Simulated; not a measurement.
**Ionisation potential and electron affinity of Ge2WN4 (monolayer)**

Aim: where the band edges of Ge2WN4 (monolayer) lie below the vacuum, level by level.

Calculated with an electronic-structure code; density functionals and G0W0, plane waves, PAW, Coulomb interaction cut off across the vacuum.

## (1) Starting point

The cell holds 7 atoms: 1 W, 4 N and 2 Ge. Cell: a = 3.023 Å, b = 3.023 Å, c = 38.000 Å, α = 90.0°, β = 90.0°, γ = 120.0°. Vacuum lies along c.

The structure was relaxed with PBE. The runs that relaxed it are not among those shown. Spin-orbit coupling is left out unless a step names it. The Coulomb interaction is cut off across the vacuum.

## (2) PBE, 9×9×1 mesh

Levels along a band path, at the cheap level, show where the edges lie and whether the meshes to come will hold them.

This step: DFT, PBE, plane waves, PAW; PAW set soft_1.

Contents of input.yaml:

```yaml
crystal:
  lattice:
    - [3.0225679901, 0.0, 0.0]
    - [-1.511283995, 2.6176206641, 0.0]
    - [0.0, 0.0, 38.0]
  atoms:
    - { symbol: W, position: [0.0, 0.0, 0.5] }
    - { symbol: "N", position: [0.3333333333, 0.6666666667, 0.5320268673] }
    - { symbol: "N", position: [0.3333333333, 0.6666666667, 0.4679731327] }
    - { symbol: Ge, position: [0.3333333333, 0.6666666667, 0.5814330809] }
    - { symbol: Ge, position: [0.3333333333, 0.6666666667, 0.4185669191] }
    - { symbol: "N", position: [0.6666666667, 0.3333333333, 0.5976206751] }
    - { symbol: "N", position: [0.6666666667, 0.3333333333, 0.4023793249] }
  periodic: [true, true, false]
kpoints:
  mp_grid: { grid: [9, 9, 1] }
  band_path:
    path:
      - [0, 0, 0]
      - [0.5, 0, 0]
      - [0.3333333333333, 0.3333333333333, 0]
      - [0, 0, 0]
    npoints: 10
hamiltonian:
  xc: pbe
  pseudopotentials: { kind: paw, paw: { folder: soft_1 } }
scf:
  occupations: { method: fermi_dirac, width: 0.02 }
  n_extra_bands: 6
output:
  eigenvalues: true
  write_density: true
  write_potential: true
  elf: true
  volumetric_format: npy
```

Started as:

```bash
$ dft run input.yaml --threads 4 --pin off --max-ram 17510MiB --backend cpu --events-out ev --progress --plain --runs-dir out
```

Numbers of over 12 decimals in the logs are rounded to 6 here.

The log of the run:

```text
scf.n_extra_bands = 6 over 31 filled bands (N_el = 62.0): the run solves 37 bands
Engine: dft, aarch64-unknown-linux-gnu
Pseudopotentials: kind: paw
Pseudopotential: W, paw, valence charge 14, recommended cutoff 420 eV (normal), soft_1/W.paw
Pseudopotential: N, paw, valence charge 5, recommended cutoff 420 eV (normal), soft_1/N.paw
Pseudopotential: Ge, paw, valence charge 14, recommended cutoff 420 eV (normal), soft_1/Ge.paw
Functional definition: PBE
  parameter kappa = 0.804
  parameter beta = 0.066725
  exchange = pbe_x(kappa = kappa, mu = beta*pi^2/3)
  correlation = pbe_c(beta = beta)
Crystal: 7 atoms, lattice volume = 300.654 Å³
Basis set: ecut = 420 eV, 5767 PW (Γ)
Bands: 37, of which v1, the nominal top of the filled ones, is band 31 counted from 1 (30 counted from 0)
Symmetry: 12 space group operations
Space group: P-6m2 (ITA 187), of the structure as read, at distance tolerance 6.7e-5 Å
k-points: 12 of 81 (time reversal used)
Non-local potential: W, projectors of the file, l = 0: 3, l = 1: 2, l = 2: 2, l = 3: 1
Non-local potential: N, projectors of the file, l = 0: 2, l = 1: 2, l = 2: 1
Non-local potential: Ge, projectors of the file, l = 0: 2, l = 1: 2, l = 2: 3, l = 3: 1
PAW form: soft (Blöchl's): semilocal exchange-correlation on the pseudo side does not see the compensation charge
PAW one-centre angular grid: W, 590 points (default); XC on 64 Gauss nodes
PAW one-centre angular grid: N, 110 points (default); XC on 64 Gauss nodes
PAW one-centre angular grid: Ge, 590 points (default); XC on 64 Gauss nodes
Initial density: superposition of atomic densities (neutral atoms: chi_scale 0, normalization atom)
Initial wavefunctions: pseudopotential atomic-orbital guess
Functional: x = pbe(κ = 0.804, μ = 0.219515), c = pbe(β = 0.066725)
SCF iter   1: F=—  HF=-20520.327316 eV  |F-HF|=—  |Δ(HF+E_count)|=         —  Δρ=8.75e-2  dr2=2.60e1  ethr=3.10e-3  ⟨swp⟩=13.2  Hψ=3034  notcnv=0
preconditioner: auto → Resta (q_TF=auto, 2.097 Å⁻¹)  ε∞=1.8  [insulator: Δε(μ)=1.401 eV  Ē_g=17.723 eV  σ=0.020 eV  W_gap=1.00  n_scr=24 (ndim 8)  ℏωp=15.7 eV  f_vac=0.715  D(μ)=0.00/eV (n_scr^D=0)  ε∞_Penn≈1.8  vacuum switching on, ρ_ref=2.3e-2 e/Å³]
SCF iter   2: F=—  HF=-20514.704256 eV  |F-HF|=—  |Δ(HF+E_count)|=    5.62e0  Δρ=4.56e-2  dr2=7.64e0  ethr=3.10e-3  ⟨swp⟩=5.2  Hψ=1547  notcnv=0  defer=20
SCF iter   3: F=—  HF=-20513.474380 eV  |F-HF|=—  |Δ(HF+E_count)|=    1.23e0  Δρ=1.64e-2  dr2=8.83e-1  ethr=3.10e-3  ⟨swp⟩=4.8  Hψ=1087  notcnv=0  defer=14
SCF iter   4: F=—  HF=-20513.379512 eV  |F-HF|=—  |Δ(HF+E_count)|=   9.49e-2  Δρ=8.69e-3  dr2=1.22e-1  ethr=1.42e-3  ⟨swp⟩=4.1  Hψ=861  notcnv=0  defer=16
SCF iter   5: F=—  HF=-20513.392289 eV  |F-HF|=—  |Δ(HF+E_count)|=   1.28e-2  Δρ=3.82e-3  dr2=5.53e-2  ethr=1.97e-4  ⟨swp⟩=4.8  Hψ=1064  notcnv=0  defer=16
SCF iter   6: F=—  HF=-20513.382960 eV  |F-HF|=—  |Δ(HF+E_count)|=   9.33e-3  Δρ=6.79e-4  dr2=1.98e-3  ethr=8.93e-5  ⟨swp⟩=3.8  Hψ=857  notcnv=0  defer=16
SCF iter   7: F=—  HF=-20513.382995 eV  |F-HF|=—  |Δ(HF+E_count)|=   3.50e-5  Δρ=2.86e-4  dr2=1.93e-4  ethr=3.20e-6  ⟨swp⟩=3.6  Hψ=1131  notcnv=0  defer=16
SCF iter   8: F=—  HF=-20513.383049 eV  |F-HF|=—  |Δ(HF+E_count)|=   5.39e-5  Δρ=8.65e-5  dr2=2.12e-5  ethr=3.12e-7  ⟨swp⟩=3.6  Hψ=1060  notcnv=0  defer=16
SCF iter   9: F=—  HF=-20513.383196 eV  |F-HF|=—  |Δ(HF+E_count)|=   1.47e-4  Δρ=2.38e-5  dr2=1.43e-6  ethr=3.43e-8  ⟨swp⟩=3.2  Hψ=972  notcnv=0  defer=16
SCF iter  10: F=-20513.383197 eV  HF=-20513.383197 eV  |F-HF|=7.00e-8  |Δ(HF+E_count)|=   5.61e-7  Δρ=6.44e-6  dr2=5.74e-8  ethr=1.61e-10  ⟨swp⟩=16.4  Hψ=2851  notcnv=0
SCF 1 converged in 10 iterations: F = -20513.383197 eV  dr2 = 5.74e-8
[...]
NSCF: frozen V_eff on 31 k-points
WARN: The output density's exchange-correlation potential varies sharply where the density is thin. Do not read a vacuum level from v_tot or v_xc, or from such a field of the output density. On a cell that repeats whose density bears no net charge and no dipole along the vacuum's axis use v_es (v_loc + v_h of the components); under efield.dipole_correction with no amplitude use v_es + v_field, which holds any externa [...]
SCF converged after 10 iterations
Free energy (F): -20513.383197 eV
Harris-Foulkes:  -20513.383197 eV  (|F-HF|=7.00e-8)
Internal energy: -20513.383197 eV  (E = F + TS)
E sigma→0 (E₀):  -20513.383197 eV
Fermi energy:    -4.688146 eV
--- Per-component energies (eV) ---
  E_band       = -1481.922808
  E_kinetic    = 1119.064710
  E_local      = -289221.544165  (includes V_loc(G=0)·N_el)
  E_nonlocal   = 560.778888
  E_hartree    = 143781.590464
  E_xc         = -645.754562
  E_vxc        = -659.508696  (∫ρ·V_xc dr)
  E_paw        = -13126.964909  (= ΣΔE_a)
  E_vpaw       = -843.898549  (= ΣTr[D̂ρ^β])
  E_aug_tail   = 0.003567  (compensation charges beyond the density's cutoff)
  E_ewald      = 137019.442809
  E_smearing   = -0.000000  (= −TS)
  E_closure    = -0.000000  (closes the sum)
  Σ components = -20513.383197   (vs F -20513.383197, Δ=0.00e0)
--- Band table (eV; the first three rows and the last of 12) ---
  k-point 0: bands = [... 27 lower, -8.1559, -8.1559, -7.4632, -5.3545, -3.5086, -3.4714, -2.3756, -2.3756, ... 2 higher]
  k-point 1: bands = [... 27 lower, -8.4631, -8.3535, -7.3248, -5.3694, -3.5035, -3.0414, -2.4052, -2.0417, ... 2 higher]
  k-point 2: bands = [... 27 lower, -8.8237, -8.7904, -7.4805, -6.1324, -3.0821, -2.5689, -2.4359, -1.5864, ... 2 higher]
  k-point 11: bands = [... 27 lower, -8.5317, -8.0670, -7.9045, -5.8864, -4.0349, -1.7353, -0.8860, -0.3013, ... 2 higher]
```

Run time: 12 s. Hardware: 4 threads of Arm Neoverse V1, shared host; peak memory 0.69 GiB; 46 s of CPU time.

Numbers from this step:

* filled bands: 31
* gap: 1.261 eV
* valence top at: k = (0.033, 0.033, 0.000)
* conduction bottom at: K
* least direct gap: 1.764 eV
* cell height: 38 Å
* thickness between outer atoms: 7.419 Å
* ionisation potential (top face): 5.296 eV
* electron affinity (top face): 4.035 eV

The gap is indirect, with the least direct gap 0.50 eV higher.

Table of planar mean of the electrostatic potential energy by height above the sheet's middle:

```csv
height above the sheet's middle (Å),planar mean of the electrostatic potential energy (eV)
-7,-0.00107
-6,-0.0199
-5,-0.489
-4,-12.6
-3,-15.8
-2,-5.27
-1,-13.8
0,-22.6
1,-13.8
2,-5.27
3,-15.8
4,-12.6
5,-0.489
6,-0.0199
7,-0.00107
```

## (3) HSE06, 6×6×1 mesh

HSE06 mixes in a quarter of exact exchange at short range. Exchange couples all pairs of k points, which makes a full band path dear, so levels are read on the mesh and at chosen points.

This step: DFT, HSE06, plane waves, PAW; PAW set soft_1.

input.yaml, the sections that differ from step 2:

```yaml
kpoints:
  mp_grid: { grid: [6, 6, 1] }
  band_path:
    path:
      - [0.0, 0.0, 0.0]
      - [0.5, 0.0, 0.0]
      - [0.3333333333, 0.3333333333, 0.0]
      - [0.0333333333, 0.0333333333, 0.0]
    npoints: 1
hamiltonian:
  xc: hse06
  pseudopotentials: { kind: paw, paw: { folder: soft_1 } }
scf:
  occupations: { method: fixed }
  n_extra_bands: 6
  convergence: { dr2_threshold: 1.0e-10 }
# crystal, output: as in step 2
```

The log of the run:

```text
[...]
davidson cushion auto → on  (no smearing: the cushion is to keep the highest requested band from converging to the state above it; pin scf.eigensolver.cushion to override)
Crystal: 7 atoms, lattice volume = 300.654 Å³
Basis set: ecut = 420 eV, 5767 PW (Γ)
Bands: 37, of which v1, the nominal top of the filled ones, is band 31 counted from 1 (30 counted from 0)
Symmetry: 12 space group operations
[...]
k-points: 7 of 36 (time reversal used)
[...]
iter 1 solved again at ethr=4.34e-2 eV; its pass at ethr=1.00e-1 eV (dr2=2.69e1 eV) is discarded
[...]
SCF iter  10: F=-20513.397818 eV  HF=-20513.397820 eV  |F-HF|=2.21e-6  |Δ(HF+E_count)|=   4.47e-5  Δρ=2.13e-5  dr2=2.55e-6  ethr=3.25e-7  ⟨swp⟩=3.4  Hψ=713  notcnv=0
SCF 1 stopped early in 10 iterations: F = -20513.397818 eV  dr2 = 2.55e-6
[...]
NSCF: frozen V_eff on 4 k-points
[...]
hybrid SCF converged: 2 outer / 16 inner (+10 warm-up), last move |dexx| = 1.74e-6 eV, tail = 3.67e-8 eV
Stability not checked: this state was not tested for a lower state beside it, because the functional holds exact exchange (a hybrid, or Hartree-Fock), whose exchange loop this test does not read (fock_operator; see scf.lower_state_search)
Free energy (F): -20515.649636 eV
Frozen-core exchange: fock
[...]
Internal energy: -20515.649636 eV  (E = F + TS)
E sigma→0 (E₀):  -20515.649636 eV
Fermi energy:    -5.678467 eV
[...]
--- Band table (eV; the first three rows and the last of 7) ---
  k-point 0: bands = [... 27 lower, -9.0116, -9.0116, -8.3331, -5.6785, -3.0714, -2.9729, -2.0388, -2.0388, ... 2 higher]
  k-point 1: bands = [... 27 lower, -9.6006, -9.4669, -8.2753, -6.2448, -2.9034, -2.2824, -2.1053, -1.2065, ... 2 higher]
  k-point 2: bands = [... 27 lower, -9.6452, -9.3091, -8.5317, -7.2347, -2.4017, -2.1814, -1.9916, -1.3780, ... 2 higher]
  k-point 6: bands = [... 27 lower, -9.5303, -9.1539, -8.9525, -6.3404, -4.0403, -1.2075, -0.2017, 0.2079, ... 2 higher]
  the weakly bound empty levels are not read free of the cell's end (exact_exchange)
```

The job ended after 1.7 min (4 threads; peak memory 4.2 GiB).

Numbers from this step:

```yaml
gap: 1.638 eV
valence_top_at: Γ
conduction_bottom_at: K
least_direct_gap: 2.300 eV
cell_height: 38 Å
thickness_between_outer_atoms: 7.419 Å
ionisation_potential_top_face: 5.678 eV
electron_affinity_top_face: 4.040 eV
exact_exchange_fraction: 0.25
```

The gap stands +0.38 eV against PBE.

## (4) PBE0, 6×6×1 mesh

PBE0 differs from HSE06 by long-range exchange, so the pair shows what that tail is worth.

This step: DFT, PBE0, plane waves, PAW; PAW set soft_1.

Changes to input.yaml since step 3:

```diff
@@ -24,3 +24,3 @@
 hamiltonian:
-  xc: hse06
+  xc: pbe0
   pseudopotentials: { kind: paw, paw: { folder: soft_1 } }
@@ -29,3 +29,2 @@
   n_extra_bands: 6
-  convergence: { dr2_threshold: 1.0e-10 }
 output:
```

The log of the run:

```text
[...]
Crystal: 7 atoms, lattice volume = 300.654 Å³
Basis set: ecut = 420 eV, 5767 PW (Γ)
Bands: 37, of which v1, the nominal top of the filled ones, is band 31 counted from 1 (30 counted from 0)
Symmetry: 12 space group operations
[...]
k-points: 7 of 36 (time reversal used)
[...]
k-point 0: bands = [... 27 lower, -9.3926, -9.3926, -8.7233, -6.0108, -2.7334, -2.6244, -1.6783, -1.6783, ... 2 higher]
  k-point 1: bands = [... 27 lower, -9.9945, -9.8546, -8.6624, -6.6095, -2.5555, -1.9188, -1.7421, -0.8343, ... 2 higher]
  k-point 2: bands = [... 27 lower, -10.0540, -9.7050, -8.9248, -7.6220, -2.0357, -1.8165, -1.6249, -1.0081, ... 2 higher]
  k-point 6: bands = [... 27 lower, -9.9308, -9.5581, -9.3521, -6.6810, -3.7267, -0.8345, 0.1843, 0.5879, ... 2 higher]
  the weakly bound empty levels are not read free of the cell's end (exact_exchange)
[key lines of the parts left out:]
Free energy (F): -20513.430978 eV
Fermi energy:    -6.010754 eV
```

Run time: 1.8 min. Hardware: 4 threads; peak memory 4.2 GiB; 6.8 min of CPU time.

Numbers from this step:

| Quantity | Value |
| --- | --- |
| gap | 2.284 eV |
| valence top at | Γ |
| conduction bottom at | K |
| least direct gap | 2.954 eV |
| ionisation potential (top face) | 6.011 eV |
| electron affinity (top face) | 3.727 eV |

The gap stands +1.02 eV against PBE.

## (5) G0W0@PBE, 89 bands, 6×6×1 mesh

Now the one-shot GW correction: screening in the RPA, then the self-energy of the levels asked for. This step takes PAW set soft_1 files.

This step: G0W0 on PBE, plane waves, PAW; PAW set soft_1.

Changes to input.yaml since step 4:

```diff
@@ -16,11 +16,4 @@
   mp_grid: { grid: [6, 6, 1] }
-  band_path:
-    path:
-      - [0.0, 0.0, 0.0]
-      - [0.5, 0.0, 0.0]
-      - [0.3333333333, 0.3333333333, 0.0]
-      - [0.0333333333, 0.0333333333, 0.0]
-    npoints: 1
 hamiltonian:
-  xc: pbe0
+  xc: pbe
   pseudopotentials: { kind: paw, paw: { folder: soft_1 } }
@@ -28,8 +21,7 @@
   occupations: { method: fixed }
-  n_extra_bands: 6
-output:
-  eigenvalues: true
-  write_density: true
-  write_potential: true
-  elf: true
-  volumetric_format: npy
+gw:
+  n_empty_bands: 58
+  ecut_chi: 19.5
+  qp_bands: [v2, c2]
+  qp_kpoints: band_edges
+  screening: { model: contour_deformation }
```

The log of the run:

```text
[...]
Crystal: 7 atoms, lattice volume = 300.654 Å³
Basis set: ecut = 420 eV, 5767 PW (Γ)
Bands: 38, of which v1, the nominal top of the filled ones, is band 31 counted from 1 (30 counted from 0)
Symmetry: 12 space group operations
[...]
k-points: 7 of 36 (time reversal used)
[...]
5    33     -1.8992   -15.4138    -4.0255   -20.9770  0.7568    -0.2306    -0.3614  root ?
     6    30     -7.9054   -21.3675     3.9306   -17.0943  0.7524    -8.2509    -8.2480  root
     6    31     -5.8926   -20.3680     1.6056   -19.4145  0.7739    -5.2473    -5.2405  root
     6    32     -4.0454   -16.4832    -2.4619   -20.3210  0.7713    -2.6243    -2.6695  root
     6    33     -1.7396   -14.7227    -4.0517   -20.3508  0.7623    -0.0256    -0.1632  root ?
[key lines of the parts left out:]
SCF converged after 11 iterations
Free energy (F): -20513.381529 eV
Fermi energy:    -5.360354 eV
```

The job ended after 28 s (4 threads; peak memory 0.87 GiB; 1.8 min of CPU time).

This step gave:

- bands summed: 89
- plane waves in the screening matrix: 27
- G0W0 gap on the mesh: 2.003 eV
- k of the valence top: 0, 0, 0
- k of the conduction bottom: 0.3333, 0.3333, 0
- starting gap on the mesh: 1.315 eV
- least direct G0W0 gap on the computed points: 2.571 eV

The gap on the mesh goes from 1.31 eV to 2.00 eV, a correction of +0.69 eV. Between the two edge states, bare exchange in place of the xc potential would open the gap by 4.09 eV, and correlation takes back 3.41 eV. The start differs from the 1.26 eV found before because this mesh misses an edge.

(Part 1 of 2 ends here.)

[Paths, hosts, dates, memory and timing lines, banners, echoed tables and standing remarks are left out of the program output.]

[Logs are printed without paths, hosts, clocks, repeated set-up lines and the standing remarks that a program may print on its own settings, such as how far it seeks lower states.]

[Runs of the session that timed out or met a known fault of the program may be left out.]

[Cells called generated may have been cut or substituted from an entry of the Crystallography Open Database or the Materials Project.]

[Hosts, paths, dates, database ids (printed as entryN), source tags and the programs' standing remarks are cut or masked in the printed files.]
